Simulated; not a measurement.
# Y/SnS2/Lu: predicting the current at a higher bias

Set-up. Plane waves with PAW datasets, PBE. The lower electrode is Y (hcp 0001), the upper Lu (hcp 0001) and the barrier 6 atomic planes of SnS2 (1T layers), 14.2 Å between the electrodes' last planes; the interfaces come from a short slab relaxed first (with D3(BJ) where the barrier is layered). Density and potential are solved under bias with the ions held; a positive bias raises the lower lead's Fermi level. The zero-bias conductance is G₀ = 1.84e14 S/m². The mesh check is the change of the current on every other mesh point.

The runs shown:

| V (V) | J (ampere/m²) | J / G₀V | mesh check (%) | lead misfit (meV) |
| --- | --- | --- | --- | --- |
| −0.30 | −4.09e13 | 0.7419 | 19 | 23 |
| +0.30 | 3.75e13 | 0.6805 | 10 | 19 |

Q: Write J = G₀V (1 + aV + bV²), the first terms of a series in the bias, fix a and b from the two rows, and predict J at +2 V.

**Worked fit.** The odd part gives a = (0.6805 − 0.7419) / (2 × 0.3) = −0.102 V⁻¹, and the even part b = ((0.6805 + 0.7419) / 2 − 1) / 0.3² = −3.209 V⁻². At 2 V the bracket is 1 + (−0.205) + (−12.835) = −12.040, so J = −4.43e15 ampere/m².

Check: The run gave 2.42e13 ampere/m² (J / G₀V = 0.066), with a mesh check of 12 %. The series gives a current of the wrong sign, so it fails outright. A simple tunnel barrier gives b > 0; here it is negative. Whether higher terms of the series or mesh errors of the fitted rows make the miss wasn't traced.

**Limits.** The interfaces are ideal, one cell wide, strained to a common net and relaxed from one registry with their symmetry kept. No spin-orbit coupling, phonons, disorder or image charges enter. The rows shown are chosen by tests on error estimates (under 100 to 120 %), lead steps (under 150 meV, though the program warns over 25), intact interfaces and, for fits, a steady trend in the rows shown; the data set holds 87 series of this kind, and not all pass.

Wall times in the study that this comes from, which may hold more runs than are used here (cutoff 420 eV), all on 4 threads of Arm Neoverse V1, shared host:

| run | level | formula | atoms | k-mesh | wall time |
| --- | --- | --- | --- | --- | --- |
| cell relaxation | PBE+D3(BJ) | Y | 2 | 12×12×6 | 4 s |
| cell relaxation | PBE+D3(BJ) | Lu | 2 | 12×12×6 | 7.2 s |
| relaxation of atoms | PBE+D3(BJ) | Y2Lu2SnS2 | 14 | 8×8×1 | 2.4 min |
| SCF and current under bias | PBE | Y11Lu11Sn2S4 | 28 | 8×8×1 | 1.8 h |
